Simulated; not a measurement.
## Lattice dynamics of CsNaCaH4 (built on the sites of a database entry of Cs2CaH4)

Wanted: phonon frequencies of CsNaCaH4 (built on the sites of a database entry of Cs2CaH4) and what follows from them.

Program: an electronic-structure code. Level of theory: DFT PBE+D3(BJ), scalar-relativistic, plane waves, PAW. Results are calculated unless marked as measured.

The structure was built from a prototype and need not be the compound's stable phase.

### 1. Set-up

It takes space group I4mm (No. 107, tetragonal). The conventional cell has a = 4.205 Å, b = 4.205 Å, c = 14.168 Å, α = 90.00°, β = 90.00°, γ = 90.00°. Nearest to Na lie 1 H at 2.88 Å. Nearest to Cs lie 9 H at 2.88 to 2.97 Å. Ca has 6 H at 2.10 Å nearest. Nearest to H lie 1 Ca at 2.10 Å and 1 Na at 2.88 Å and 4 Cs at 2.97 Å and 4 H at 2.97 Å. Nearest to H lie 1 Ca at 2.10 Å and 1 Cs at 2.88 Å. H has 2 Ca at 2.10 Å and 2 Cs at 2.97 Å and 2 Na at 2.97 Å and 8 H at 2.97 Å nearest. Farther neighbours are not listed.

### 2. Rough relaxation

The start is far from rest, so a relaxation with loose tolerances brings it close first.

The input, input.yaml:

```yaml
crystal:
  lattice:
    - [-2.10268, 2.10268, 7.08389]
    - [2.10268, -2.10268, 7.08389]
    - [2.10268, 2.10268, -7.08389]
  atoms:
    - { symbol: Na, position: [0.64805889, 0.64805889, 0.0] }
    - { symbol: Cs, position: [0.35194111, 0.35194111, 0.0] }
    - { symbol: Ca, position: [0.0, 0.0, 0.0] }
    - { symbol: H, position: [0.85147726, 0.85147726, 0.0] }
    - { symbol: H, position: [0.14852274, 0.14852274, 0.0] }
    - { symbol: H, position: [0.0, 0.5, 0.5] }
    - { symbol: H, position: [0.5, 0.0, 0.5] }
kpoints:
  mp_grid: { grid: [6, 6, 6] }
hamiltonian:
  xc: pbe
  dispersion: d3bj
scf:
  occupations: { method: gaussian, width: 0.1 }
output:
  forces: true
  stress: true
  eigenvalues: true
relax:
  adjacent_minimum: "off"
  f_tol: 0.05
  max_steps: 80
  cell: { stress_tol: 0.5 }
```

Started as:

```sh
$ dft run input.yaml --threads 8 --pin off --max-ram 14336MiB --backend cpu --events-out ev --progress --plain --runs-dir out
```

Numbers of over 12 decimals in the logs are rounded to 6 here.

Log:

```text
The last accepted step is kept in <dir> (removed where the run ends without a failure and the disk answers)
[...]
- [2.191716, -2.191716, 7.074984]
    - [2.191716, 2.191716, -7.074984]
  atoms:
    - { symbol: Na, position: [0.637468, 0.637468, 0] }
    - { symbol: Cs, position: [0.345681, 0.345681, 0] }
    - { symbol: Ca, position: [0.00130063, 0.00130063, 0] }
    - { symbol: H, position: [0.832105, 0.832105, 0] }
    - { symbol: H, position: [0.154567, 0.154567, 0] }
    - { symbol: H, position: [0.014439, 0.514439, 0.500000] }
    - { symbol: H, position: [0.514439, 0.014439, 0.500000] }
[key lines of the parts left out:]
SCF converged after 5 iterations
Free energy (F): -9040.006161 eV
Fermi energy:    3.789478 eV
P = ⅓ Tr σ = -0.0075 GPa (-0.075 kbar)
```

Wall time 4.1 s (8 threads of Intel Xeon 6975P-C (Granite Rapids), shared host); peak memory 0.57 GiB.

The steps of the relaxation:

| step | energy less that of the first step (eV) | largest force component (eV/Å) | pressure (GPa) | volume (Å³) |
| --- | --- | --- | --- | --- |
| 1 | 0.0000 | 0.8619 | 3.26 | 125.28 |
| 2 | -0.2699 | 0.1602 | 0.41 | 134.38 |
| 3 | -0.2857 | 0.2848 | -0.19 | 136.26 |
| 4 | -0.2998 | 0.0555 | -0.09 | 136.25 |
| 5 | -0.3008 | 0.0114 | -0.03 | 135.94 |
| 6* | -0.3057 | 0.0112 | -0.01 | 135.94 |

Relaxation steps marked * repeat the geometry before them on a plane-wave basis chosen anew for their cell, so energy and pressure can jump there.

The run keeps the 8 symmetry operations that it works with, so distortions that break them were not tested.

| conventional cell, symmetrised | before | after | change |
| --- | --- | --- | --- |
| a (Å) | 4.205 | 4.383 | +4.2 % |
| b (Å) | 4.205 | 4.383 | +4.2 % |
| c (Å) | 14.168 | 14.150 | -0.1 % |
| volume (Å³/atom) | 17.90 | 19.42 | +8.5 % |

The atoms that moved most (Å, as changes of fractional coordinates times the final cell):

| atom | dx | dy | dz | length |
| --- | --- | --- | --- | --- |
| H4 | 0.000 | 0.000 | -0.274 | 0.274 |
| H6 | 0.000 | 0.000 | 0.204 | 0.204 |
| H7 | 0.000 | 0.000 | 0.204 | 0.204 |
| Na1 | 0.000 | 0.000 | -0.150 | 0.150 |
| Cs2 | 0.000 | 0.000 | -0.089 | 0.089 |
| H5 | 0.000 | 0.000 | 0.086 | 0.086 |
| Ca3 | 0.000 | 0.000 | 0.018 | 0.018 |

Final coordinates:

```cif
data_structure
_symmetry_space_group_name_H-M 'P 1'
_symmetry_Int_Tables_number 1
_cell_length_a 7.7242
_cell_length_b 7.7242
_cell_length_c 7.7242
_cell_angle_alpha 147.032
_cell_angle_beta 147.032
_cell_angle_gamma 47.317
_cell_volume 135.94
loop_
_atom_site_label
_atom_site_type_symbol
_atom_site_fract_x
_atom_site_fract_y
_atom_site_fract_z
_atom_site_occupancy
Na1 Na 0.63747 0.63747 0.00000 1
Cs2 Cs 0.34568 0.34568 0.00000 1
Ca3 Ca 0.00130 0.00130 0.00000 1
H4 H 0.83211 0.83211 0.00000 1
H5 H 0.15457 0.15457 0.00000 1
H6 H 0.01444 0.51444 0.50000 1
H7 H 0.51444 0.01444 0.50000 1
```

This step gave:

- pressure: -0.007535 GPa
- gap on the k-mesh: 2.788 eV
- volume per atom: 19.42 Å³
- direct gap on mesh: 2.887 eV

In this step the volume went from 17.90 to 19.42 Å³/atom.

### 3. Bringing the structure to rest

The cell and atoms are relaxed, since residual forces and stress would shift the frequencies.

The input, input.yaml:

```yaml
crystal:
  lattice:
    - [-2.1917162296, 2.1917162296, 7.0749839913]
    - [2.1917162296, -2.1917162296, 7.0749839913]
    - [2.1917162296, 2.1917162296, -7.0749839913]
  atoms:
    - { symbol: Na, position: [0.6374678628, 0.6374678628, 0.0] }
    - { symbol: Cs, position: [0.3456810122, 0.3456810122, 0.0] }
    - { symbol: Ca, position: [0.0013006287, 0.0013006287, 0.0] }
    - { symbol: H, position: [0.8321050163, 0.8321050163, 0.0] }
    - { symbol: H, position: [0.1545671599, 0.1545671599, 0.0] }
    - { symbol: H, position: [0.01443916, 0.51443916, 0.5] }
    - { symbol: H, position: [0.51443916, 0.01443916, 0.5] }
kpoints:
  mp_grid: { grid: [6, 6, 6] }
hamiltonian:
  xc: pbe
  dispersion: d3bj
scf:
  occupations: { method: gaussian, width: 0.02 }
output:
  forces: true
  stress: true
  eigenvalues: true
  write_density: true
  write_potential: true
  elf: true
  volumetric_format: npy
relax:
  adjacent_minimum: "off"
  f_tol: 0.005
  max_steps: 80
  cell: { stress_tol: 0.05 }
```

Log:

```text
[...]
Crystal: 7 atoms, lattice volume = 135.942 Å³
Basis set: ecut = 420 eV, 2695 PW (Γ), FFT grids on a1−a2, a2, a1+a3, exchange–correlation on 90×108×60 points (8 copies of the dense FFT grid, shifted against one another)
Bands: 23, of which v1, the nominal top of the filled ones, is band 16 counted from 1 (15 counted from 0)
Symmetry: 8 space group operations
[...]
k-points: 30 of 216 (time reversal used)
[...]
SCF iter   1: F=—  HF=-9040.006411 eV  |F-HF|=—  |Δ(HF+E_count)|=         —  Δρ=1.41e-3  dr2=4.25e-3  ethr=1.77e-3  ⟨swp⟩=7.9  Hψ=4376  notcnv=0  defer=1
[...]
SCF iter   6: F=-9040.006161 eV  HF=-9040.006161 eV  |F-HF|=2.97e-9  |Δ(HF+E_count)|=   1.41e-7  Δρ=2.29e-6  dr2=7.77e-9  ethr=3.13e-10  ⟨swp⟩=13.0  Hψ=4932  notcnv=0
SCF 1 converged in 6 iterations: F = -9040.006161 eV  dr2 = 7.77e-9
[...]
relax step   1: F+E_penalty+E_count = -9040.00616056 eV  Δ(F+E_penalty+E_count) = +0.000e0 eV  max|allowed force component| = 1.120e-2 eV/Å  Δτ_max = 0.0000 Å  P = -0.008 GPa  Ω = 135.942 Å³  (6 SCF iters, dr2 threshold 1.00e-7 eV, accepted)
Crystal: 7 atoms, lattice volume = 135.912 Å³
[...]
SCF iter   5: F=-9040.006205 eV  HF=-9040.006205 eV  |F-HF|=6.31e-10  |Δ(HF+E_count)|=   8.47e-9  Δρ=1.27e-6  dr2=2.55e-9  ethr=2.72e-11  ⟨swp⟩=7.8  Hψ=3782  notcnv=0
SCF 2 converged in 5 iterations: F = -9040.006205 eV  dr2 = 2.55e-9
relax step   2: F+E_penalty+E_count = -9040.00620458 eV  Δ(F+E_penalty+E_count) = -4.402e-5 eV  max|allowed force component| = 1.100e-2 eV/Å  Δτ_max = 0.0040 Å  P = -0.016 GPa  Ω = 135.912 Å³  energy of the carried Pulay correction = +1.019e-5 eV  (5 SCF iters, dr2 threshold 8.69e-9 eV, accepted)
Crystal: 7 atoms, lattice volume = 135.863 Å³
[...]
SCF iter   4: F=-9040.006257 eV  HF=-9040.006257 eV  |F-HF|=2.35e-9  |Δ(HF+E_count)|=   2.38e-9  Δρ=1.72e-6  dr2=5.10e-9  ethr=2.36e-11  ⟨swp⟩=7.4  Hψ=3570  notcnv=0
SCF 3 converged in 4 iterations: F = -9040.006257 eV  dr2 = 5.10e-9
relax step   3: F+E_penalty+E_count = -9040.00625744 eV  Δ(F+E_penalty+E_count) = -5.286e-5 eV  max|allowed force component| = 4.540e-3 eV/Å  Δτ_max = 0.0018 Å  P = -0.006 GPa  Ω = 135.863 Å³  energy of the carried Pulay correction = +2.663e-5 eV  (4 SCF iters, dr2 threshold 7.56e-9 eV, accepted)
[...]
SCF iter   4: F=-9040.006237 eV  HF=-9040.006237 eV  |F-HF|=5.09e-11  |Δ(HF+E_count)|=  9.00e-10  Δρ=1.57e-7  dr2=2.08e-11  ethr=1.00e-12  ⟨swp⟩=5.1  Hψ=3326  notcnv=0
SCF 4 converged in 4 iterations: F = -9040.006237 eV  dr2 = 2.08e-11
relax step   4: F+E_penalty+E_count = -9040.00623655 eV  Δ(F+E_penalty+E_count) = +2.090e-5 eV  max|allowed force component| = 4.535e-3 eV/Å  Δτ_max = 0.0000 Å  P = -0.006 GPa  Ω = 135.863 Å³  stress off target by 2.49e-2 GPa  SCF on the basis re-selected at this cell (its energy is not comparable with the rows above)  (4 SCF iters)
basis re-selected at this cell: Δ(F+E_penalty+E_count) = +2.090e-5 eV, ΔP = -0.000 GPa vs the last step (what re-selecting the basis moved, of the pressure what is left beyond the Pulay correction that the steps carried, after the strain that the cell walked since its last selection, with what the two solves' SCF thresholds leave and, on support functions, any second-order correction that the steps lacked; it is no m [...]
SCF converged after 4 iterations
Free energy (F): -9040.006237 eV
[...]
Internal energy: -9040.006237 eV  (E = F + TS)
E sigma→0 (E₀):  -9040.006237 eV
Fermi energy:    3.797970 eV
[...]
--- Forces (eV/Å), atoms counted from 1 ---
  atom   1  Na    -0.00000000    -0.00000000     0.00192072
  atom   2  Cs     0.00000000    -0.00000000     0.00108810
  atom   3  Ca     0.00000000     0.00000000     0.00453478
  atom   4  H     -0.00000000    -0.00000000    -0.00298517
  atom   5  H     -0.00000000    -0.00000000    -0.00088899
  atom   6  H     -0.00000000     0.00000000    -0.00183456
  atom   7  H     -0.00000000    -0.00000000    -0.00183456
  max |Σ_I F_I| component: 3.25e-7 eV/Å
--- Stress (GPa, compression-positive) ---
        0.003699       0.000000       0.000000
        0.000000       0.003699       0.000000
        0.000000      -0.000000      -0.024947
  P = ⅓ Tr σ = -0.0058 GPa (-0.058 kbar)
--- Band table (eV; the first three rows and the last of 30) ---
  k-point 0: bands = [... 12 lower, -0.8494, 1.2862, 1.3166, 2.2009, 7.0150, 7.1262, 7.8920, 7.8920, ... 3 higher]
  k-point 1: bands = [... 12 lower, -0.4116, 1.3649, 1.5968, 2.3218, 5.9926, 6.8873, 7.1616, 7.6142, ... 3 higher]
  k-point 2: bands = [... 12 lower, 0.6043, 1.4456, 1.5904, 2.4043, 5.3119, 6.4051, 6.6926, 7.2985, ... 3 higher]
  k-point 29: bands = [... 12 lower, -0.4401, 1.0002, 1.3099, 1.7946, 7.3205, 7.7294, 7.7294, 8.1007, ... 3 higher]
--- Relaxed structure (3 steps of the walk, 3 accepted, 1 SCFs on fresh bases) ---
[...]
cell:  # Å, volume = 135.8627 Å³
    - [-2.192508, 2.192508, 7.065742]
    - [2.192508, -2.192508, 7.065742]
    - [2.192508, 2.192508, -7.065742]
  atoms:
    - { symbol: Na, position: [0.637586, 0.637586, 0] }
    - { symbol: Cs, position: [0.345684, 0.345684, 0] }
    - { symbol: Ca, position: [0.00109566, 0.00109566, 0] }
    - { symbol: H, position: [0.831986, 0.831986, 0] }
    - { symbol: H, position: [0.154519, 0.154519, 0] }
    - { symbol: H, position: [0.014565, 0.514565, 0.500000] }
    - { symbol: H, position: [0.514565, 0.014565, 0.500000] }
```

Wall time 3.3 s (8 threads); peak memory 0.64 GiB; 22 s of CPU time.

Step by step:

| step | energy less that of the first step (eV) | largest force component (eV/Å) | pressure (GPa) | volume (Å³) |
| --- | --- | --- | --- | --- |
| 1 | 0.0000 | 0.0112 | -0.01 | 135.94 |
| 2 | 0.0000 | 0.0110 | -0.02 | 135.91 |
| 3 | -0.0001 | 0.0045 | -0.01 | 135.86 |
| 4* | -0.0001 | 0.0045 | -0.01 | 135.86 |

Relaxation steps marked * repeat the geometry before them on a plane-wave basis chosen anew for their cell, so energy and pressure can jump there.

The run keeps the 8 symmetry operations that it works with, so distortions that break them were not tested.

| conventional cell, symmetrised | before | after | change |
| --- | --- | --- | --- |
| a (Å) | 4.383 | 4.385 | +0.0 % |
| b (Å) | 4.383 | 4.385 | +0.0 % |
| c (Å) | 14.150 | 14.131 | -0.1 % |
| volume (Å³/atom) | 19.42 | 19.41 | -0.1 % |

Final coordinates:

```cif
data_structure
_symmetry_space_group_name_H-M 'P 1'
_symmetry_Int_Tables_number 1
_cell_length_a 7.7161
_cell_length_b 7.7161
_cell_length_c 7.7161
_cell_angle_alpha 146.984
_cell_angle_beta 146.984
_cell_angle_gamma 47.387
_cell_volume 135.86
loop_
_atom_site_label
_atom_site_type_symbol
_atom_site_fract_x
_atom_site_fract_y
_atom_site_fract_z
_atom_site_occupancy
Na1 Na 0.63759 0.63759 0.00000 1
Cs2 Cs 0.34568 0.34568 0.00000 1
Ca3 Ca 0.00110 0.00110 0.00000 1
H4 H 0.83199 0.83199 0.00000 1
H5 H 0.15452 0.15452 0.00000 1
H6 H 0.01457 0.51457 0.50000 1
H7 H 0.51457 0.01457 0.50000 1
```

Numbers from this step:

```
pressure           : -0.005850 GPa
gap on the k-mesh  : 2.787 eV
volume per atom    : 19.41 Å³
direct gap on mesh : 2.888 eV
```

Valence density in the ac plane of the conventional cell at fractional y = 0.000, with atoms of Na and Cs and Ca and H within 0.2 Å of it. It is the smooth field of the valence electrons, not physical close to the nuclei.

Ten steps, logarithmic in the rise over the least value, from '_' (0 e/Å³) to '@' (17 e/Å³), each cell a mean:
```
##**==::....::::::....--++**
--::..__________________..--
......__________________....
==--..________________..::--
--::..________________....--
..________________________..
____________________________
**==..__________________::++
@@%%==________________::**@@
##++::________________..--**
__________..::::....________
________..::====--..________
__________..::::::..________
::::....______________..::::
====--::..__________..--====
..--==--..________..::====::
--==--::..__________::--====
::::....______________..::::
....______________________..
--::..________________....--
==--..________________..::--
::....__________________....
====::......::::....__..--==
####++::..::====--::..--**##
```
Columns run along a (4.4 Å), rows up along c (14.1 Å), edges of the conventional cell, whose origin can differ from the input's. Atoms in or near the plane, at fractional coordinates: Na at (0.00, 0.64), Cs at (0.00, 0.35), Ca at (0.00, 0.00), H at (0.00, 0.83), H at (0.00, 0.15), H at (0.50, 0.01), H at (0.50, 0.51).

ELF in the ac plane of the conventional cell at fractional y = 0.000, with atoms of Na and Cs and Ca and H within 0.2 Å of it. It is the smooth field of the valence electrons, not physical close to the nuclei.

Ten even steps from '0' (0.05 × 1e-1) to '9' (9.99 × 1e-1), each cell a mean:
```
88622899951478
43100355410024
66530000001466
99972000004999
99972000005999
88851000002688
11000000000011
44200000000034
35410000000254
44201455520034
00037999985100
00159999998300
11025899973101
76521245311357
67874100025886
03886200047861
57885100037886
66531000002456
33210000001233
99985100026899
99984100026999
55421255421345
65203899961145
88723999972488
```
Columns run along a (4.4 Å), rows up along c (14.1 Å), edges of the conventional cell, whose origin can differ from the input's. Atoms in or near the plane, at fractional coordinates: Na at (0.00, 0.64), Cs at (0.00, 0.35), Ca at (0.00, 0.00), H at (0.00, 0.83), H at (0.00, 0.15), H at (0.50, 0.01), H at (0.50, 0.51).

Electrostatic potential energy in the ac plane of the conventional cell at fractional y = 0.000, with atoms of Na and Cs and Ca and H within 0.2 Å of it. With pseudopotentials it is smooth inside the atoms' cores, unlike the true potential.

Values in eV, 24 rows by 14 columns, each cell a mean:
```
-41 -36 -18  -3   3   5   3   1   5   4   1  -9 -27 -39
 -9  -5  -1   3   5   6   7   7   6   5   4   1  -3  -7
  4   5   6   6   6   6   6   6   6   6   6   6   5   5
-25  -3   6   7   7   6   6   6   6   6   7   7   4 -15
-14   1   7   7   7   6   6   6   6   7   7   7   6  -7
  7   7   7   7   7   6   6   6   6   7   7   7   7   7
  3   4   5   5   6   6   6   6   6   6   6   5   4   3
-21 -11  -1   3   5   6   7   7   6   6   4   1  -5 -17
-43 -38 -11   1   4   6   7   7   7   5   3  -3 -24 -43
-26 -16  -3   3   5   7   7   7   7   6   4   1  -7 -22
  2   3   4   6   7   6   3   1   5   7   6   5   4   3
  6   6   6   7   7   3 -22 -35  -7   6   7   7   6   6
  5   5   6   6   7   6   3   1   5   7   7   6   5   5
 -5  -3   1   4   5   6   7   7   6   6   5   2  -1  -4
-21 -21 -16  -5   2   5   6   6   5   4  -1 -11 -19 -21
-17 -19 -22 -13  -1   4   5   6   5   2  -5 -19 -21 -18
-20 -21 -18  -7   2   4   6   6   5   3  -1 -12 -20 -21
 -8  -5  -1   3   5   6   6   6   6   5   4   1  -3  -7
  6   6   6   7   7   7   7   7   7   7   7   6   6   6
-12   1   7   8   7   7   7   7   7   7   8   7   6  -5
-26  -4   7   8   8   7   7   7   7   8   8   7   4 -15
  3   4   5   6   7   7   8   8   7   7   7   6   5   3
-21 -14  -5   2   5   6   3   1   5   6   4  -1  -9 -18
-43 -41 -23  -5   3   2 -22 -35  -8   3   0 -12 -34 -43
```
Columns run along a (4.4 Å; values clipped at the 3rd and 97th percentile), rows up along c (14.1 Å), edges of the conventional cell, whose origin can differ from the input's. Atoms in or near the plane, at fractional coordinates: Na at (0.00, 0.64), Cs at (0.00, 0.35), Ca at (0.00, 0.00), H at (0.00, 0.83), H at (0.00, 0.15), H at (0.50, 0.01), H at (0.50, 0.51).

In this step the volume went from 19.42 to 19.41 Å³/atom.

(Part 1 of 3 ends here.)

[Logs are printed without paths, hosts, clocks, repeated set-up lines and the standing remarks that a program may print on its own settings, such as how far it seeks lower states.]

[Hosts, paths, dates, database ids (printed as entryN), source tags and the programs' standing remarks are cut or masked in the printed files.]
